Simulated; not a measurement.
**Ge3H (hydrogen-terminated (001) film, symmetric dihydride, 12 layers): the gap up the ladder of methods**

Aim: the gap of Ge3H (hydrogen-terminated (001) film, symmetric dihydride, 12 layers) at several levels of theory on one structure, with the time that each takes.

Method: density functionals, hybrids and G0W0, plane waves, PAW.

Report form: the programs' logs are mostly left out.

In doubt: masses and optical values from hybrid runs of this build are listed as unsure, which bears on the screening that GW takes from such a start.

**1. The starting structure**

The cell holds 16 atoms: 12 Ge and 4 H. Cell: a = 4.001 Å, b = 4.001 Å, c = 57.900 Å, α = 90.0°, β = 90.0°, γ = 90.0°. It derives from Ge. Vacuum lies along c.

The structure was relaxed with PBEsol (ions only). The runs that relaxed it are not among those shown. The Coulomb interaction is cut off across the vacuum.

The logs state that the PAW files were generated under PBE.

**2. PBEsol on the 6×6×1 mesh**

Levels along a band path and on the mesh show where this functional puts the band edges.

This step: DFT, PBEsol, plane waves, PAW; PAW set soft_1.

Contents of input.yaml:

```yaml
crystal:
  lattice:
    - [4.000810168, 0.0, 0.0]
    - [0.0, 4.000810168, 0.0]
    - [0.0, 0.0, 57.9]
  atoms:
    - { symbol: Ge, position: [0.0, 0.0, 0.366173649] }
    - { symbol: Ge, position: [1.0, 0.5, 0.3900647098] }
    - { symbol: Ge, position: [0.5, 0.5, 0.4144551672] }
    - { symbol: Ge, position: [0.5, 1.0, 0.4388543151] }
    - { symbol: Ge, position: [0.0, 0.0, 0.4633043648] }
    - { symbol: Ge, position: [1.0, 0.5, 0.4877660113] }
    - { symbol: Ge, position: [0.5, 0.5, 0.5122339887] }
    - { symbol: Ge, position: [0.5, 1.0, 0.5366956352] }
    - { symbol: Ge, position: [0.0, 0.0, 0.5611456849] }
    - { symbol: Ge, position: [1.0, 0.5, 0.5855448328] }
    - { symbol: Ge, position: [0.5, 0.5, 0.6099352902] }
    - { symbol: Ge, position: [0.5, 1.0, 0.633826351] }
    - { symbol: H, position: [0.3048298095, 1.0, 0.3500164872] }
    - { symbol: H, position: [0.6951701905, 1.0, 0.3500164872] }
    - { symbol: H, position: [0.1951701905, 1.0, 0.6499835128] }
    - { symbol: H, position: [0.8048298095, 0.0, 0.6499835128] }
  periodic: [true, true, false]
kpoints:
  mp_grid: { grid: [6, 6, 1] }
  band_path:
    path: [[0, 0, 0], [0.5, 0, 0], [0.5, 0.5, 0], [0, 0.5, 0], [0, 0, 0]]
    npoints: 10
hamiltonian:
  xc: pbesol
  pseudopotentials: { kind: paw, paw: { folder: soft_1 }, xc_functional: pbe }
scf:
  occupations: { method: fermi_dirac, width: 0.02 }
  n_extra_bands: 9
output:
  eigenvalues: true
  write_density: true
  write_potential: true
  elf: true
  volumetric_format: npy
```

The run is started by

```sh
$ dft run input.yaml --threads 3 --pin off --max-ram 92160MiB --backend cuda --events-out ev --progress --plain --runs-dir out --devices 1 --max-vram 13GiB
```

Wall time 19 s (1 × NVIDIA H100 80GB HBM3 (shared by 6 runs) with 3 threads of AMD EPYC 7R13 (Zen 3), shared host); peak memory 1.5 GiB; 18 s of CPU time.

This step gave:

```yaml
filled_bands: 86
gap: 0.6625 eV
valence_top_at: Γ
conduction_bottom_at: Γ
least_direct_gap: 0.6625 eV
cell_height: 57.9 Å
thickness_between_outer_atoms: 17.37 Å
ionisation_potential_top_face: 4.389 eV
electron_affinity_top_face: 3.727 eV
```

Over mesh and path the gap is 0.663 eV, direct, at k = Γ. The program's warnings for this run: xc potential rough in thin density.

**3. PBEsol+SOC on the 6×6×1 mesh**

This run has two-component orbitals with spin-orbit coupling.

This step: DFT, PBEsol with spin-orbit coupling, plane waves, PAW; PAW set soft_1.

input.yaml, as its differences from that of step 2:

```diff
@@ -26,15 +26,14 @@
   band_path:
-    path: [[0, 0, 0], [0.5, 0, 0], [0.5, 0.5, 0], [0, 0.5, 0], [0, 0, 0]]
-    npoints: 10
+    path: [[0.0, 0.0, 0.0], [0.5, 0.0, 0.0], [0.5, 0.5, 0.0], [0.0, 0.5, 0.0]]
+    npoints: 1
 hamiltonian:
   xc: pbesol
-  pseudopotentials: { kind: paw, paw: { folder: soft_1 }, xc_functional: pbe }
+  pseudopotentials: { kind: paw_fr, paw: { folder: soft_1 }, xc_functional: pbe }
 scf:
   occupations: { method: fermi_dirac, width: 0.02 }
-  n_extra_bands: 9
+  n_extra_bands: 18
+magnetization:
+  noncollinear: true
+  spin_orbit: true
 output:
   eigenvalues: true
-  write_density: true
-  write_potential: true
-  elf: true
-  volumetric_format: npy
```

It took 18 s on 1 × NVIDIA H100 80GB HBM3 (shared by 6 runs) with 3 threads; peak memory 1.5 GiB.

This step gave:

```yaml
gap: 0.5839 eV
valence_top_at: Γ
conduction_bottom_at: Γ
least_direct_gap: 0.5839 eV
cell_height: 57.9 Å
thickness_between_outer_atoms: 17.37 Å
ionisation_potential_top_face: 4.307 eV
electron_affinity_top_face: 3.723 eV
```

Over mesh and listed points the gap is 0.584 eV, direct, at k = Γ. PBEsol+SOC against PBEsol: 0.584 − 0.663 = −0.079 eV, with the same mesh, set of files (read in its fully relativistic form for the spin-orbit run) and cutoff, and both edges at the same k points. The spin-orbit run sees mesh and listed points alone, so its gap is an upper bound: the coupling can move an edge off these points, and the change over the zone, its sign included where it is small, is not known.

**4. HSE06 on the 6×6×1 mesh**

HSE06 mixes in a quarter of exact exchange at short range.

This step: DFT, HSE06, plane waves, PAW; PAW set soft_1.

input.yaml, as its differences from that of step 3:

```diff
@@ -29,10 +29,7 @@
 hamiltonian:
-  xc: pbesol
-  pseudopotentials: { kind: paw_fr, paw: { folder: soft_1 }, xc_functional: pbe }
+  xc: hse06
+  pseudopotentials: { kind: paw, paw: { folder: soft_1 } }
 scf:
-  occupations: { method: fermi_dirac, width: 0.02 }
-  n_extra_bands: 18
-magnetization:
-  noncollinear: true
-  spin_orbit: true
+  occupations: { method: fixed }
+  n_extra_bands: 9
 output:
```

The job ended after 3.9 min (1 × NVIDIA H100 80GB HBM3 (shared by 6 runs) with 3 threads; peak memory 4 GiB; 6 min of CPU time).

This step gave:

| Property | Result |
| --- | --- |
| gap | 1.426 eV |
| valence top at | Γ |
| conduction bottom at | Y |
| least direct gap | 1.432 eV |
| ionisation potential (top face) | 4.726 eV |
| electron affinity (top face) | 3.300 eV |
| exact-exchange fraction | 0.25 |

Over mesh and listed points the gap is 1.426 eV, from k = Γ to k = (0.000, 0.500, 0.000). The least direct gap found is 1.432 eV, at k = Γ. HSE06 against PBEsol: 1.426 − 0.663 = +0.763 eV. Mesh, set of files and cutoff are the same, but the conduction bottom lies at another k point, so this need not be the shift of one pair of states. The program's warnings for this run: metallic iterate.

**5. G0W0@PBEsol, 4×4×1 mesh, 1366 empty bands, screening to 75 eV, PAW set soft_1 files**

G0W0 replaces the xc potential by a self-energy built once from the orbitals of the start. Levels are corrected in the window of bands that the input names, at points of the mesh.

This step: G0W0 on PBEsol, plane waves, PAW; PAW set soft_1.

input.yaml, as its differences from that of step 4:

```diff
@@ -24,13 +24,14 @@
 kpoints:
-  mp_grid: { grid: [6, 6, 1] }
-  band_path:
-    path: [[0.0, 0.0, 0.0], [0.5, 0.0, 0.0], [0.5, 0.5, 0.0], [0.0, 0.5, 0.0]]
-    npoints: 1
+  mp_grid: { grid: [4, 4, 1] }
 hamiltonian:
-  xc: hse06
-  pseudopotentials: { kind: paw, paw: { folder: soft_1 } }
+  xc: pbesol
+  pseudopotentials: { kind: paw, paw: { folder: soft_1 }, xc_functional: pbe }
 scf:
   occupations: { method: fixed }
-  n_extra_bands: 9
-output:
-  eigenvalues: true
+  convergence: { dr2_threshold: 1.0e-10 }
+gw:
+  n_empty_bands: 1366
+  ecut_chi: 75.0
+  qp_bands: [v4, c4]
+  qp_kpoints: band_edges
+  screening: { model: contour_deformation }
```

It took 2.2 min on 1 × NVIDIA H100 80GB HBM3 (shared by 6 runs) with 3 threads; peak memory 7.9 GiB; 3.2 min of CPU time.

Numbers from this step:

```
bands summed                                    : 1452
plane waves in the screening matrix             : 1293
G0W0 gap over the corrected points              : 1.097 eV
k of the valence top                            : 0, 0, 0
k of the conduction bottom                      : 0, -0.5, 0
starting gap on the mesh                        : 0.6549 eV
Z at the valence top                            : 0.7238
Z at the conduction bottom                      : 0.7303
least direct G0W0 gap over the corrected points : 1.122 eV
```

Over 6 of 9 irreducible mesh points the G0W0 gap is 1.097 eV, from k = Γ to k = (0.000, -0.500, 0.000). The PBEsol gap of this run on the mesh is 0.655 eV. Other states bound it: the two that bound the G0W0 gap lie 0.714 eV apart in PBEsol, so state for state the correction is 1.097 − 0.714 = +0.383 eV, while gap against gap it is 1.097 − 0.655 = +0.442 eV. The program's warnings for this run: eigensolver not converged; metallic iterate.

**6. G0W0@HSE06, 4×4×1 mesh, 635 empty bands, screening to 45 eV, PAW set soft_1 files**

This step: G0W0 on HSE06, plane waves, PAW; PAW set soft_1.

input.yaml, as its differences from that of step 5:

```diff
@@ -26,10 +26,9 @@
 hamiltonian:
-  xc: pbesol
-  pseudopotentials: { kind: paw, paw: { folder: soft_1 }, xc_functional: pbe }
+  xc: hse06
+  pseudopotentials: { kind: paw, paw: { folder: soft_1 } }
 scf:
   occupations: { method: fixed }
-  convergence: { dr2_threshold: 1.0e-10 }
 gw:
-  n_empty_bands: 1366
-  ecut_chi: 75.0
+  n_empty_bands: 635
+  ecut_chi: 45
   qp_bands: [v4, c4]
```

The job ended after 7.3 min (1 × NVIDIA H100 80GB HBM3 (shared by 6 runs) with 3 threads; peak memory 5.6 GiB; 10 min of CPU time).

This step gave:

```
bands summed                                    : 721
plane waves in the screening matrix             : 587
G0W0 gap over the corrected points              : 1.392 eV
k of the valence top                            : 0, 0, 0
k of the conduction bottom                      : 0, 0, 0
starting gap on the mesh                        : 1.456 eV
Z at the valence top                            : 0.7792
Z at the conduction bottom                      : 0.7834
least direct G0W0 gap over the corrected points : 1.392 eV
```

Over 6 of 9 irreducible mesh points the G0W0 gap is 1.392 eV, direct, at k = Γ. The HSE06 gap of this run on the mesh is 1.456 eV. Other states bound it: the two that bound the G0W0 gap lie 1.518 eV apart in HSE06, so state for state the correction is 1.392 − 1.518 = −0.126 eV, while gap against gap it is 1.392 − 1.456 = −0.064 eV. G0W0@HSE06 against G0W0@PBEsol with 638 bands (a further run, in the table below): 1.392 − 0.964 = +0.428 eV. The runs also differ in empty bands (552 and 635) and screening cutoff (eV) (41 and 45), so how much of this comes from the start alone is not known. The program's warnings for this run: metallic iterate.

**7. The ladder**

Each gap is the least one over the points named; times are wall times on shared hosts, not benchmarks. A G0W0 time includes the run's own self-consistent start. Runs with listed points see these and the mesh alone, so an edge that moves elsewhere is missed. Rows marked * are further runs, not shown as steps, whose inputs differ from the G0W0 step on the same start in the columns given; solver thresholds can differ too. Symmetry makes (0.000, 0.500, 0.000) and (0.000, -0.500, 0.000) one point.

| level | mesh | files, cutoff | bands summed, screening | points | gap (eV) | valence top | conduction bottom | least direct gap (eV) | time |
| --- | --- | --- | --- | --- | --- | --- | --- | --- | --- |
| PBEsol | 6×6×1 | soft_1 PAW, 420 eV | - | mesh and path | 0.663 | Γ | Γ | 0.663 | 19 s |
| PBEsol+SOC | 6×6×1 | soft_1 PAW, 420 eV | - | mesh and listed points | 0.584 | Γ | Γ | 0.584 | 18 s |
| HSE06 | 6×6×1 | soft_1 PAW, 420 eV | - | mesh and listed points | 1.426 | Γ | (0.000, 0.500, 0.000) | 1.432 | 3.9 min |
| G0W0@PBEsol* | 4×4×1 | soft_1 PAW, 420 eV | 638, 41 eV | 6 of 9 irreducible mesh points | 0.964 | Γ | Γ | 0.964 | 59 s |
| G0W0@PBEsol | 4×4×1 | soft_1 PAW, 420 eV | 1452, 75 eV | 6 of 9 irreducible mesh points | 1.097 | Γ | (0.000, -0.500, 0.000) | 1.122 | 2.2 min |
| G0W0@HSE06 | 4×4×1 | soft_1 PAW, 420 eV | 721, 45 eV | 6 of 9 irreducible mesh points | 1.392 | Γ | Γ | 1.392 | 7.3 min |

**8. Outcome**

```yaml
pbesol_over_mesh_and_path: 0.663 eV
pbesol_soc_over_mesh_and_listed_points: 0.584 eV
hse06_over_mesh_and_listed_points: 1.426 eV
g0w0_pbesol_1452_bands_4x4x1_over_6_of_9_irreducible_mesh_points: 1.097 eV
g0w0_hse06_over_6_of_9_irreducible_mesh_points: 1.392 eV
known_limits: finite bands, screening cutoff and k mesh; no spin-orbit coupling in G0W0
```

What this shows: The rows run from 0.584 eV (PBEsol+SOC) to 1.426 eV (HSE06). They differ in mesh, bands and screening cutoff of G0W0 and the points over which the gap was sought as well as in level, so only pairs that share these are like for like. PBEsol+SOC against PBEsol: 0.584 − 0.663 = −0.079 eV, with the same mesh, set of files (read in its fully relativistic form for the spin-orbit run) and cutoff, and both edges at the same k points. The spin-orbit run sees mesh and listed points alone, so its gap is an upper bound: the coupling can move an edge off these points, and the change over the zone, its sign included where it is small, is not known. G0W0@PBEsol (1452 bands, 4×4×1) moves the gap of its own start on the mesh by 1.097 − 0.655 = +0.442 eV, with other states at the edges (they lie 0.714 eV apart at the start). Both edges that PBEsol shows over mesh and path lie at k points where levels were corrected. G0W0 has the conduction bottom at another k point than that. Levels at other points were not corrected, so a lower G0W0 gap elsewhere in the zone is not ruled out. G0W0@HSE06 moves the gap of its own start on the mesh by 1.392 − 1.456 = −0.064 eV, with other states at the edges (they lie 1.518 eV apart at the start). Both edges that HSE06 shows over mesh and listed points lie at k points where levels were corrected. G0W0 has the conduction bottom at another k point than that. Levels at other points were not corrected, so a lower G0W0 gap elsewhere in the zone is not ruled out. What spin-orbit coupling does to the G0W0 levels was not computed, so no sum with the G0W0 gap is formed. For G0W0@PBEsol: from 638 bands and 41 eV to 1452 bands and 75 eV the gap moves by 1.097 − 0.964 = +0.133 eV; bands and screening cutoff rise together, so their parts are not told apart. The states that bound the gap change along the series, so no limit is drawn and it is not known. The other G0W0 rows are shown at one basis each (721 bands), so their distance from the limit is not known here. For G0W0@PBEsol (1452 bands, 4×4×1): the program's warnings for this run: eigensolver not converged; metallic iterate. For G0W0@HSE06: the program's warnings for this run: metallic iterate. For the further run with 638 bands on the 4×4×1 mesh, the program warns: metallic iterate. The G0W0 runs are scalar-relativistic. No pair of G0W0 runs that differ in the mesh alone is shown (4×4×1 is a supercell whose nearest images lie 16 Å apart), so the error from the mesh is not known here. G0W0 is shown with one set of atomic data (soft_1 PAW), so the error from the files is not known here.

[Paths, hosts, dates, memory and timing lines, banners, echoed tables and standing remarks are left out of the program output.]

[Logs are printed without paths, hosts, clocks, repeated set-up lines and the standing remarks that a program may print on its own settings, such as how far it seeks lower states.]

[Runs of the session that timed out or met a known fault of the program may be left out.]

[Cells called generated may have been cut or substituted from an entry of the Crystallography Open Database or the Materials Project.]

[Hosts, paths, dates, database ids (printed as entryN), source tags and the programs' standing remarks are cut or masked in the printed files.]
